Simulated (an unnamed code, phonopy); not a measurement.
# Grüneisen parameters and expansion of Mg3SiO (hypothetical, Pm-3m), part 4 of 4

Aim: how the vibrations of Mg3SiO (hypothetical) shift with volume, and the expansion that follows. The crystal structure is hypothetical: it was made by swapping elements on a known structure type.

unnamed code; DFT PBEsol, scalar-relativistic, plane waves, PAW.

So far. Step 13 (Phonons, V/V0 1.03): The lowest solved frequency is -51.8 cm⁻¹, so the cell is unstable here at these settings (gap near zero, smearing on, k-mesh not tested) and gives no valid free energy. The highest zone-centre mode (no LO–TO term) moved by -7.0 % for a volume change of +3.0 %. Step 14 (Single point at a scaled cell, V/V0 0.97): The run ends at a pressure of 2.74 GPa.

## 15. Lattice dynamics at this volume, V/V0 0.97

The same q-mesh and k-mesh are kept at every volume, so that much of their error can cancel in the differences.

input.yaml

```yaml
crystal:
  lattice:
    - [4.1467882885, 0.0, 0.0]
    - [0.0, 4.1467882885, 0.0]
    - [0.0, 0.0, 4.1467882885]
  atoms:
    - { symbol: Mg, position: [0.0, 0.5, 0.5] }
    - { symbol: Mg, position: [0.5, 0.0, 0.5] }
    - { symbol: Mg, position: [0.5, 0.5, 0.0] }
    - { symbol: Si, position: [0.0, 0.0, 0.0] }
    - { symbol: O, position: [0.5, 0.5, 0.5] }
kpoints:
  mp_grid: { grid: [8, 8, 8] }
hamiltonian:
  xc: pbesol
scf:
  occupations: { method: methfessel_paxton, width: 0.2 }
output:
  eigenvalues: true
phonons:
  method: dfpt
  qmesh: [4, 4, 4]
  temperatures: { t_max: 1000, t_step: 50 }
  qpath:
    path:
      - [[0.0, 0.0, 0.0], [0.0, 0.5, 0.0], [0.5, 0.5, 0.0], [0.0, 0.0, 0.0], [0.5, 0.5, 0.5], [0.0, 0.5, 0.0]]
      - [[0.5, 0.5, 0.5], [0.5, 0.5, 0.0]]
    npoints: 10
```

On the command line:

```
$ dft run input.yaml --threads 4 --pin off --max-ram 16384MiB --backend cpu --events-out ev --progress --plain --runs-dir out
```

Numbers of over 12 decimals in the logs are rounded to 6 here.

The program printed:

```text
[...]
Crystal: 5 atoms, lattice volume = 71.308 Å³
Basis set: ecut = 420 eV, 1365 PW (Γ), exchange–correlation on 60×60×60 points (8 copies of the dense FFT grid, shifted against one another)
Bands: 25, of which v1, the nominal top of the filled ones, is band 20 counted from 1 (19 counted from 0)
Symmetry: 48 space group operations
k-points: 35 of 512
[...]
k-point 34: bands = [... 16 lower, 2.6426, 5.5398, 5.5398, 5.5398, 10.8941, 10.8941, 10.8941, 13.8390, ... 1 higher]
[...]
ASR residual: 9.774e-5 → 0.000e0 eV/Å²; symmetrization residual: 3.217e-6 eV/Å²
  ASR residual per site (eV/Å²): 9.77e-5 9.77e-5 9.77e-5 2.20e-5 1.21e-5
[...]
--- Phonons (arbitrary-q DFPT): 10 irreducible q on the 4×4×4 mesh ---
[...]
interpolated dispersion: 62 rows × 15 modes
[...]
[key lines of the parts left out:]
SCF converged after 8 iterations
Free energy (F): -6921.124843 eV
Fermi energy:    9.150794 eV
```

Wall time 12 min (4 threads of Arm Neoverse V1, shared host); peak memory 2.1 GiB.

The lowest solved frequency is -37.7 cm⁻¹, so the cell is unstable here at these settings (gap near zero, smearing on, k-mesh not tested) and gives no valid free energy. The highest zone-centre mode (no LO–TO term) moved by +7.3 % for a volume change of -3.0 %.

## 16. Single point at a scaled cell, V/V0 1.05

Symmetry fixes every atom, so a single point at the scaled cell gives the energy and pressure of this member.

The cell differs from the one that the last finished run ended in (a 4.147 → 4.258 Å, b 4.147 → 4.258 Å, c 4.147 → 4.258 Å).

input.yaml, the sections that differ from step 15:

```yaml
crystal:
  lattice:
    - [4.2577914439, 0.0, 0.0]
    - [0.0, 4.2577914439, 0.0]
    - [0.0, 0.0, 4.2577914439]
  atoms:
    - { symbol: Mg, position: [0.0, 0.5, 0.5] }
    - { symbol: Mg, position: [0.5, 0.0, 0.5] }
    - { symbol: Mg, position: [0.5, 0.5, 0.0] }
    - { symbol: Si, position: [0.0, 0.0, 0.0] }
    - { symbol: O, position: [0.5, 0.5, 0.5] }
output:
  forces: true
  stress: true
  eigenvalues: true
# kpoints, hamiltonian, scf: as in step 15
# phonons: removed
```

The program printed:

```text
[...]
Crystal: 5 atoms, lattice volume = 77.189 Å³
Basis set: ecut = 420 eV, 1503 PW (Γ), exchange–correlation on 60×60×60 points (8 copies of the dense FFT grid, shifted against one another)
Bands: 25, of which v1, the nominal top of the filled ones, is band 20 counted from 1 (19 counted from 0)
Symmetry: 48 space group operations
[...]
k-points: 35 of 512
[...]
k-point 0: bands = [... 16 lower, 2.1437, 7.7775, 7.7775, 7.7775, 8.8248, 8.8248, 9.6586, 13.8978, ... 1 higher]
  k-point 1: bands = [... 16 lower, 2.1639, 6.6907, 7.7544, 7.7544, 8.9362, 9.3868, 10.5945, 13.3688, ... 1 higher]
  k-point 2: bands = [... 16 lower, 2.2394, 5.3460, 7.6920, 7.6920, 9.2523, 9.9811, 12.5059, 12.6593, ... 1 higher]
  k-point 34: bands = [... 16 lower, 1.8395, 4.8935, 4.8935, 4.8935, 9.8607, 9.8607, 9.8607, 12.4940, ... 1 higher]
[key lines of the parts left out:]
SCF converged after 7 iterations
Free energy (F): -6921.098717 eV
Fermi energy:    8.241434 eV
P = ⅓ Tr σ = -3.7199 GPa (-37.199 kbar)
```

The job ended after 1.1 s (4 threads; peak memory 0.37 GiB; 3.8 s of CPU time).

The run ends at a pressure of -3.72 GPa.

## 17. Lattice dynamics at this volume, V/V0 1.05

Phonons at this volume give one point of F(V, T); meshes stay fixed along the series.

input.yaml: that of step 16 with these lines changed.

```diff
@@ -18,4 +18,11 @@
 output:
-  forces: true
-  stress: true
   eigenvalues: true
+phonons:
+  method: dfpt
+  qmesh: [4, 4, 4]
+  temperatures: { t_max: 1000, t_step: 50 }
+  qpath:
+    path:
+      - [[0.0, 0.0, 0.0], [0.0, 0.5, 0.0], [0.5, 0.5, 0.0], [0.0, 0.0, 0.0], [0.5, 0.5, 0.5], [0.0, 0.5, 0.0]]
+      - [[0.5, 0.5, 0.5], [0.5, 0.5, 0.0]]
+    npoints: 10
```

The program printed:

```text
[...]
Crystal: 5 atoms, lattice volume = 77.189 Å³
Basis set: ecut = 420 eV, 1503 PW (Γ), exchange–correlation on 60×60×60 points (8 copies of the dense FFT grid, shifted against one another)
Bands: 25, of which v1, the nominal top of the filled ones, is band 20 counted from 1 (19 counted from 0)
Symmetry: 48 space group operations
k-points: 35 of 512
[...]
k-point 34: bands = [... 16 lower, 1.8395, 4.8935, 4.8935, 4.8935, 9.8607, 9.8607, 9.8607, 12.4940, ... 1 higher]
[...]
ASR residual: 3.600e-4 → 0.000e0 eV/Å²; symmetrization residual: 3.468e-6 eV/Å²
  ASR residual per site (eV/Å²): 3.60e-4 3.60e-4 3.60e-4 4.39e-6 2.03e-4
[...]
--- Phonons (arbitrary-q DFPT): 10 irreducible q on the 4×4×4 mesh ---
[...]
interpolated dispersion: 62 rows × 15 modes
[...]
[key lines of the parts left out:]
SCF converged after 10 iterations
Free energy (F): -6921.098717 eV
Fermi energy:    8.241451 eV
```

Run time: 11 min. Hardware: 4 threads; peak memory 2.3 GiB; 44 min of CPU time.

The lowest solved frequency is -54.8 cm⁻¹, so the cell is unstable here at these settings (gap near zero, smearing on, k-mesh not tested) and gives no valid free energy. The highest zone-centre mode (no LO–TO term) moved by -11.5 % for a volume change of +5.0 %.

## 18. Mode Grüneisen parameters

This step: DFT PBEsol, scalar-relativistic, plane waves, PAW (phonopy 4.10.0).

Volume series, by row:

```tsv
V/V0	V (Å³/atom)	pressure (GPa)	E - E0 (meV/atom)	gap (eV)	zero-point energy (meV/atom)	lowest on the path (cm⁻¹)	highest at Gamma without the LO-TO term (cm⁻¹)
0.97	14.26	2.742	3.67	0	-	-37.74	467.9
0.985	14.48	1.318	0.887	0	-	-42.21	451.8
1	14.7	0.001	0	0	-	-45.94	436.1
1.015	14.92	-1.218	0.852	0	-	-49.07	420.7
1.03	15.14	-2.346	3.308	0	-	-51.77	405.5
1.05	15.44	-3.72	8.925	0	-	-54.8	385.8
```

The optical frequency at Gamma without the LO-TO term by V/V0:

```tsv
V/V0	mode 4 (cm⁻¹)	mode 7 (cm⁻¹)	mode 10 (cm⁻¹)	mode 13 (cm⁻¹)
0.9700	181	220	310	468
0.9850	176	212	307	452
1.0000	172	203	303	436
1.0150	167	195	300	421
1.0300	163	186	297	406
1.0500	158	175	293	386
```

## 19. Summary of results

```json
{
 "lowest frequency over the volumes": "-54.8 cm⁻¹"
}
```

What this shows: Imaginary modes appear at V/V0 = 0.97, 0.985, 1, 1.015, 1.03 and 1.05, so too few stable volumes remain for a free-energy fit. Mode Grüneisen parameters diverge near a vanishing branch and are not given. The gap is near zero in part of this series and the runs use smearing, so partly filled states at the band edge can make or hide a soft mode on these k-meshes; denser meshes were not tried. The softest solved mode at V/V0 = 1.05 is 55i cm⁻¹ at q = (0, -0.5, -0.5), and 3 of 10 solved wavevectors carry a mode beyond 8i cm⁻¹. In a metal soft modes also hang on the k-mesh and the smearing, which were not converged here. The program warned that a few bands missed the eigensolver's threshold in at least one of the runs. The PAW files were made for PBE and are used here under another functional, for which the program regenerates the frozen cores.

[Logs are printed without paths, hosts, clocks, repeated set-up lines and the standing remarks that a program may print on its own settings, such as how far it seeks lower states.]

[Hosts, paths, dates, database ids (printed as entryN), source tags and the programs' standing remarks are cut or masked in the printed files.]

[A step with changed settings may run another functional than the one named; its input shows which.]

[Of the runs on displaced cells, only some may be shown.]
